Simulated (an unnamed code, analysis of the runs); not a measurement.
# Scatterers in a linear Mg-H chain, part 3 of 4

Aim: how strongly do single defects scatter electrons in this chain?

unnamed code; DFT PBE, plane waves, PAW; relaxation of a chain's period (the session's first sound run).

So far. Step 3 (The perfect wire): At the computed energy nearest the Fermi level there are 1 channel a spin, and the thermal average gives 1.000 G₀. Step 4 (Relaxing the junction): The largest force component on a free atom ends at 0.003 eV/Å, under the limit of 0.03. The first Ir ends nearest to H at 1.65 Å and H at 1.71 Å; its sphere holds +0.62 μB. 1 atom of the wire itself, hydrogen apart, moved by over 0.45 Å, up to 1.25 Å.

### 5. Transmission between the leads, spin collinear

This step: DFT PBE, plane waves, PAW; transmission of a junction in a chain (unnamed code).

The cell is now read as a scatterer between two semi-infinite leads, named by two sites one period apart. The scattering states in its self-consistent potential are matched to the leads' states at each energy. One point across is taken, as for a wire in vacuum.

File input.yaml:

```yaml
crystal:
  lattice:
    - [7.5, 0.0, 0.0]
    - [0.0, 7.5, 0.0]
    - [0.0, 0.0, 36.2034920225]
  atoms:
    - { symbol: Mg, position: [0.5, 0.5, -1.0e-10] }
    - { symbol: H, position: [0.5, 0.5, 0.0555555559] }
    - { symbol: Mg, position: [0.5, 0.5, 0.1111111109] }
    - { symbol: H, position: [0.5, 0.5, 0.1666666669] }
    - { symbol: Mg, position: [0.5, 0.5, 0.2222222219] }
    - { symbol: H, position: [0.5, 0.5, 0.2777777779] }
    - { symbol: Ir, position: [0.5, 0.5, 0.3249939751], spin: 0.62 }
    - { symbol: H, position: [0.5, 0.5, 0.3704919279] }
    - { symbol: Mg, position: [0.5, 0.5, 0.4788693166] }
    - { symbol: H, position: [0.5, 0.5, 0.5289260727] }
    - { symbol: Ir, position: [0.5, 0.5, 0.5741632326], spin: 0.46 }
    - { symbol: H, position: [0.5, 0.5, 0.6192151146] }
    - { symbol: Mg, position: [0.5, 0.5, 0.6666666669] }
    - { symbol: H, position: [0.5, 0.5, 0.7222222219] }
    - { symbol: Mg, position: [0.5, 0.5, 0.7777777779] }
    - { symbol: H, position: [0.5, 0.5, 0.8333333329] }
    - { symbol: Mg, position: [0.5, 0.5, 0.8888888889] }
    - { symbol: H, position: [0.5, 0.5, 0.9444444444] }
magnetization:
  spin_polarized: true
kpoints:
  mp_grid: { grid: [1, 1, 4] }
scf:
  occupations: { method: fermi_dirac, width: 0.05 }
hamiltonian:
  xc: pbe
output:
  transmission:
    e_range: [-2, 2]
    de: 0.035
    kmesh: [1, 1]
    reduced_basis: true
    leads: [[16, 0]]
  dos: { projected: true, e_range: [-4, 3] }
  write_potential: true
  write_density: true
  volumetric_format: npy
```

Command:

```bash
$ dft run input.yaml --threads 4 --pin off --max-ram 8192MiB --backend cpu --events-out ev --progress --plain --runs-dir out
```

Numbers of over 12 decimals in the logs are rounded to 6 here.

What it wrote:

```text
[...]
Crystal: 18 atoms, lattice volume = 2036.446 Å³
Basis set: ecut = 420 eV, 39865 PW (Γ)
Bands: 76, of which v1, the nominal top of the filled ones, is band 57 counted from 1 (56 counted from 0)
Symmetry: 8 space group operations
[...]
k-points: 3 of 4 (time reversal used)
[...]
Starting moments: Σ|m| = 1.08 μB on 2 of 18 sites
[...]
SCF iter   1: F=—  HF=-37463.546546 eV  |F-HF|=—  |Δ(HF+E_count)|=         —  Δρ=1.52e-2 (↑1.46e-2 ↓1.52e-2)  dr2=1.02e2  dr2_m=5.03e-2  M=0.857 μB ∫|m|=0.928 μB  β_m=0.30  ethr=3.10e-3  ⟨swp⟩=18.5  Hψ=2727  notcnv=0  defer=3
[...]
SCF iter  56: F=-37458.977495 eV  HF=-37458.977495 eV  |F-HF|=4.54e-9  |Δ(HF+E_count)|=   2.40e-9  Δρ=3.22e-7 (↑1.65e-7 ↓3.22e-7)  dr2=7.22e-9  dr2_m=7.58e-10  M=3.978 μB ∫|m|=4.459 μB  ethr=9.68e-12  ⟨swp⟩=1.0  Hψ=1056  notcnv=0
SCF 1 converged in 56 iterations: F = -37458.977495 eV  dr2 = 7.22e-9
[...]
transmission: 90 of 540 steps passed
transmission: 135 of 540 steps passed
[...]
transmission: 540 of 540 steps passed
Symmetry: 4 space group operations
[...]
SCF iter   3: F=—  HF=-37458.970674 eV  |F-HF|=—  |Δ(HF+E_count)|=   4.48e-1  Δρ=4.11e-4 (↑3.47e-4 ↓4.11e-4)  dr2=8.62e-2  dr2_m=4.39e-4  M=3.966 μB ∫|m|=4.433 μB  ethr=8.85e-7  ⟨swp⟩=1.0  Hψ=1486  notcnv=0
an SCF along what the orbitals of the run's state read of its open shells (or to have them read: on a GPU, or by another smearing), with 4 of the crystal's symmetry operations given up, reached no lower state that the run goes on to. This is no proof of a minimum
WARN: The output density's exchange-correlation potential varies sharply where the density is thin. Do not read a vacuum level from v_tot or v_xc, or from such a field of the output density. On a cell that repeats whose density bears no net charge and no dipole along the vacuum's axis use v_es (v_loc + v_h of the components); under efield.dipole_correction with no amplitude use v_es + v_field, which holds any externa [...]
SCF converged after 56 iterations
an eigenvalue changed by more than its tolerance at an iteration that met the thresholds in force, so the SCF went on 1 time: the last check found none over its tolerance
Magnetization: 3.9777 μB (58.4888 up, 54.5112 down)
Absolute magnetization: 4.4598 μB (∫|ρ↑−ρ↓|, with the PAW one-centre terms)
[...]
Per-site moments (μB) at R_I (Å): [(-0.00118703, 0.829663), (4.607552016858458e-5, 0.829663), (0.00129825, 0.829663), (-0.000268189, 0.829663), (-0.00487193, 0.829663), (-0.012696, 0.705124), (0.617811, 0.679464), (-0.011619, 0.679464), (0.043369, 0.747545), (0.019779, 0.675569), (0.458961, 0.672802), (0.000338579, 0.672802), (-0.00216175, 0.708639), (-0.00457195, 0.829663), (0.00104326, 0.829663), (0.00242732, 0.829663), (-0.000552207, 0.829663), (-0.00136276, 0.829663)]
Free energy (F): -37458.977495 eV
[...]
Internal energy: -37458.855121 eV  (E = F + TS)
E sigma→0 (E₀):  -37458.916308 eV
Entropy (-TS):   -0.122374 eV (-6.799 meV/atom)
Fermi energy:    -1.937170 eV
[...]
--- Band table (eV; the first three rows and the last of 6) ---
  k-point 0 ↑: bands = [... 53 lower, -2.8242, -2.8242, -2.6386, -2.6294, -2.4025, -1.9579, -1.4110, -1.1013, ... 15 higher]
  k-point 1 ↑: bands = [... 53 lower, -2.8242, -2.8242, -2.6386, -2.6034, -2.4407, -1.9347, -1.4256, -1.0956, ... 15 higher]
  k-point 2 ↑: bands = [... 53 lower, -2.8242, -2.8242, -2.6386, -2.5563, -2.4986, -1.9123, -1.4407, -1.0902, ... 15 higher]
  k-point 2 ↓: bands = [... 53 lower, -2.0093, -1.9720, -1.8216, -1.5871, -1.4274, -1.3872, -1.3549, -1.0929, ... 15 higher]
--- Transmission ---
  basis      : 497 plane waves across, 45 finite elements along
  points     : 1, standing for a mesh of 1 x 1
[...]
crystal 0  : H1Mg1, at the sites [16, 0], period 4.0226 Å, over 24.14 Å; its Hamiltonian steps by up to 125.0 meV: too much for a lead, lay more layers or, if its atoms are ordered, name the step of that order
[...]
filled         : 1.7 meV over the level at which it is neutral
    channels       : 1.000000e0 up, 1.000000e0 down
[...]
junction   : crystal 0 to crystal 0, 1.70 to 33.88 Å
    transmission   : 1.634638e-2 up, 2.838836e-4 down
    error estimate : 2.184176e-6 up, 1.044562e-7 down from the reduction of the transverse basis, at the most 1.152435e-4 at -0.600000 eV
    conductance    : 1.3456e12 S/m² at 300 K (1.3080e12 on every other energy)
    error estimate : 2.8 % from the energy spacing and 0.0 % from band edges of the leads and from resonances (wavevectors taken as independent; lower de), 0.0 % from the reduction of the transverse basis, 162.5 % from the steps of its leads' Hamiltonians or their offsets (lay more layers), 0.1 % from the distance to neutral
    resistance     : 7.3255e-1 Ω µm² beyond half of each lead's own
```

The job ended after 83 s (4 threads of AMD EPYC 9R45, shared host; peak memory 3.5 GiB).

Numbers from this step:

```yaml
energy_at_zero_smearing: -37458.9163 eV
total_moment: 3.978 μB
absolute_moment: 4.460 μB
transmission_at_the_energy_nearest_the_fermi_level_spin_up: 0.01635
transmission_at_the_energy_nearest_the_fermi_level_spin_down: 2.84e-4
channels_at_the_energy_nearest_the_fermi_level_spin_up: 1
channels_at_the_energy_nearest_the_fermi_level_spin_down: 1
step_of_the_lead_s_hamiltonian: 125 meV
conductance_of_the_junction: 0.009769 G₀
```

Table of transmission by energy, zero at the Fermi level:

| energy (eV) | spin up | spin down |
| --- | --- | --- |
| -2.000 | 0 | 0 |
| -1.790 | 0 | 0 |
| -1.615 | 0 | 0 |
| -1.405 | 0 | 0 |
| -1.195 | 0.00121 | 2.5e-4 |
| -0.985 | 2.3e-4 | 0.00194 |
| -0.810 | 0.00930 | 0.00858 |
| -0.600 | 0.771 | 0.0520 |
| -0.495 | 0.139 | 0.0774 |
| -0.390 | 0.0540 | 0.0550 |
| -0.215 | 0.0254 | 0.0184 |
| -0.005 | 0.0163 | 2.8e-4 |
| 0.205 | 0.0133 | 3.2e-5 |
| 0.345 | 0.0128 | 0.383 |
| 0.415 | 0.0127 | 0.123 |
| 0.590 | 0.0123 | 0.0323 |
| 0.800 | 0 | 0 |
| 1.010 | 5.1e-8 | 2.6e-8 |
| 1.185 | 8.4e-7 | 4.4e-7 |
| 1.395 | 8.1e-6 | 3.4e-6 |
| 1.605 | 3.9e-5 | 9.5e-6 |
| 1.815 | 2.3e-4 | 2.7e-5 |

Open channels of the lead against energy, zero at the Fermi level:

| energy (eV) | spin up | spin down |
| --- | --- | --- |
| -1.300 | 0 | 0 |
| -1.195 | 1 | 1 |
| -1.090 | 1 | 1 |
| -0.985 | 1 | 1 |
| -0.915 | 1 | 1 |
| -0.810 | 1 | 1 |
| -0.705 | 1 | 1 |
| -0.600 | 1 | 1 |
| -0.495 | 1 | 1 |
| -0.390 | 1 | 1 |
| -0.285 | 1 | 1 |
| -0.215 | 1 | 1 |
| -0.110 | 1 | 1 |
| -0.005 | 1 | 1 |
| 0.100 | 1 | 1 |
| 0.205 | 1 | 1 |
| 0.310 | 1 | 1 |
| 0.415 | 1 | 1 |
| 0.485 | 1 | 1 |
| 0.590 | 1 | 1 |
| 0.695 | 1 | 1 |
| 0.800 | 0 | 0 |
| 0.905 | 2 | 2 |
| 1.010 | 2 | 2 |
| 1.115 | 2 | 2 |
| 1.185 | 2 | 2 |
| 1.290 | 2 | 2 |
| 1.395 | 2 | 2 |
| 1.500 | 2 | 2 |
| 1.605 | 2 | 2 |
| 1.710 | 2 | 2 |
| 1.815 | 2 | 2 |
| 1.885 | 2 | 2 |

Projected DOS an atom over height of the atomic layer and energy from the Fermi level.  broadened by a Gaussian of 0.15 eV, since few k-points sample the long cell.

Ten even steps from '_' (0.00 states/eV) to '@' (7.14 states/eV), each cell a mean:
```
____________________________________
______________________..____________
__..__..______________..____________
______..__--______--__________..____
__________::__..__::________________
__________==______::________________
__________%%______==________________
__________**__..__%%________________
__..______--__::__@@______..________
__________%%______%%______________..
__________##______##______..__..__..
__________==______++________________
__________--______..________________
__________..________________________
____________..______________________
________..__::______________________
____________________________________
____________________________________
____________________________________
____________________________________
____________________________________
________________..__..______________
```
Columns: height of the atomic layer (Å) from 2.01 to 36.2 (not evenly spaced); rows upwards: energy from the Fermi level (eV) from -3.98 to 1.47.

Site moment by atom:

| atom | site moment (μB) |
| --- | --- |
| Mg1 | -0.001 |
| H2 | 0.000 |
| Mg3 | 0.001 |
| H4 | 0.000 |
| Mg5 | -0.005 |
| H6 | -0.013 |
| Ir7 | 0.618 |
| H8 | -0.012 |
| Mg9 | 0.043 |
| H10 | 0.020 |
| Ir11 | 0.459 |
| H12 | 0.000 |
| Mg13 | -0.002 |
| H14 | -0.005 |
| Mg15 | 0.001 |
| H16 | 0.002 |
| Mg17 | -0.001 |
| H18 | -0.001 |

By hand: the program gives 1.3456 × 10^12 S/m² over the cell's cross-section of 56.25 Å² = 5.625 × 10^-19 m², so one cell conducts 7.569 × 10^-7 S. Divided by G0 = 2e²/h = 7.748 × 10^-5 S this is 0.00977 G0, a resistance of 1321 kΩ.

The conductance is 0.00977 G₀, with 1 spin-up and 1 spin-down channels open in the lead. The lead's Hamiltonian steps by 125.0 meV, which the program calls too much for a lead. The largest term of the program's error estimate is 162 %.

### 6. Conductance and thermopower from T(E)

This step: Landauer integrals over the computed T(E), interpolated linearly between its energies (analysis of the runs above).

Conductance and thermopower are moments of T(E) over the thermal window; sliding the window along E stands for a gate that leaves T(E) rigid.

This step gave:

```
conductance at 300 K, interpolated from T(E) : 0.009890 G₀
thermopower at 300 K                         : -2.800 μV/K
Lorenz number over L0                        : 1.232
spin polarisation of the transmission        : 94.76 %
```

T(E) held rigid; rough near sharp steps of T(E). Conductance at 300 K against shift of the leads' level:

shift of the leads' level (eV), log10 conductance at 300 K (G₀) and a bar from the least value:
```
   -1.000       -3.0 
   -0.950       -2.7 ###
   -0.900       -2.4 #######
   -0.850       -2.2 ##########
   -0.800       -1.8 ##############
   -0.750       -1.5 ###################
   -0.700       -1.1 ########################
   -0.650       -0.7 ############################
   -0.600       -0.6 ##############################
   -0.550       -0.7 #############################
   -0.500       -0.9 ##########################
   -0.450       -1.1 ########################
   -0.400       -1.2 ######################
   -0.350       -1.3 ####################
   -0.300       -1.5 ###################
   -0.250       -1.6 ##################
   -0.200       -1.7 ################
   -0.150       -1.8 ###############
   -0.100       -1.9 ##############
   -0.050       -2.0 #############
    0.000       -2.0 ############
    0.050       -1.9 #############
    0.100       -1.9 #############
    0.150       -2.0 ############
    0.200       -1.9 #############
    0.250       -1.6 ##################
    0.300       -1.1 #######################
    0.350       -0.9 ##########################
    0.400       -1.0 ########################
    0.450       -1.2 ######################
    0.500       -1.4 ###################
    0.550       -1.6 ##################
    0.600       -1.7 ################
    0.650       -1.8 ###############
    0.700       -2.0 #############
    0.750       -2.3 ########
    0.800       -3.0
```

T(E) held rigid; rough near sharp steps of T(E). Table of thermopower at 300 K by shift of the leads' level:

| shift of the leads' level (eV) | thermopower at 300 K (μV/K) |
| --- | --- |
| -1.000 | -85.8 |
| -0.950 | -94.6 |
| -0.900 | -103 |
| -0.850 | -116 |
| -0.800 | -135 |
| -0.750 | -147 |
| -0.700 | -130 |
| -0.650 | -78.5 |
| -0.600 | -9.74 |
| -0.550 | 47.4 |
| -0.500 | 68.3 |
| -0.450 | 60.6 |
| -0.400 | 49.9 |
| -0.350 | 43.7 |
| -0.300 | 39.9 |
| -0.250 | 37.1 |
| -0.200 | 35.1 |
| -0.150 | 34.0 |
| -0.100 | 32.4 |
| -0.050 | 24.1 |
| 0.000 | -2.80 |
| 0.050 | -15.9 |
| 0.100 | 8.72 |
| 0.150 | -0.208 |
| 0.200 | -105 |
| 0.250 | -157 |
| 0.300 | -95.4 |
| 0.350 | -12.0 |
| 0.400 | 50.6 |
| 0.450 | 69.7 |
| 0.500 | 56.6 |
| 0.550 | 41.2 |
| 0.600 | 36.7 |
| 0.650 | 47.6 |
| 0.700 | 83.4 |
| 0.750 | 161 |
| 0.800 | 291 |

The two levels move by half the bias each and T(E) is held rigid. The current from the zero-bias T(E) by bias:

| bias (V) | current from the zero-bias T(E) (μA) |
| --- | --- |
| 0.000 | 0 |
| 0.100 | 0.0799 |
| 0.200 | 0.172 |
| 0.300 | 0.272 |
| 0.400 | 0.385 |
| 0.500 | 0.545 |
| 0.600 | 0.849 |
| 0.700 | 1.39 |
| 0.800 | 2.02 |
| 0.900 | 2.59 |
| 1.000 | 3.19 |
| 1.100 | 3.99 |
| 1.200 | 5.06 |
| 1.300 | 6.04 |
| 1.400 | 6.59 |
| 1.500 | 6.82 |
| 1.600 | 6.92 |
| 1.700 | 6.96 |
| 1.800 | 6.98 |
| 1.900 | 6.99 |
| 2.000 | 7.00 |

By hand, Mott's formula: S = −(π²k²T/3e) d ln T/dE, and π²k²T/3e = 7.33 μV/K × eV at 300 K. The computed T is 0.0231 at -0.075 eV and 0.0296 at +0.065 eV (both spins added), so d ln T/dE ≈ 1.76 per eV and S ≈ -12.9 μV/K, against -2.80 from the integrals.

The thermopower is -2.80 μV/K. The Lorenz ratio is 1.23, where the Wiedemann-Franz law gives 1. Moving the level by up to 0.1 eV either way gives -16 to 32 μV/K.

(Continued in part 4 of 4.)

[Logs are printed without paths, hosts, clocks, repeated set-up lines and the standing remarks that a program may print on its own settings, such as how far it seeks lower states.]

[Hosts, paths, dates, database ids (printed as entryN), source tags and the programs' standing remarks are cut or masked in the printed files.]
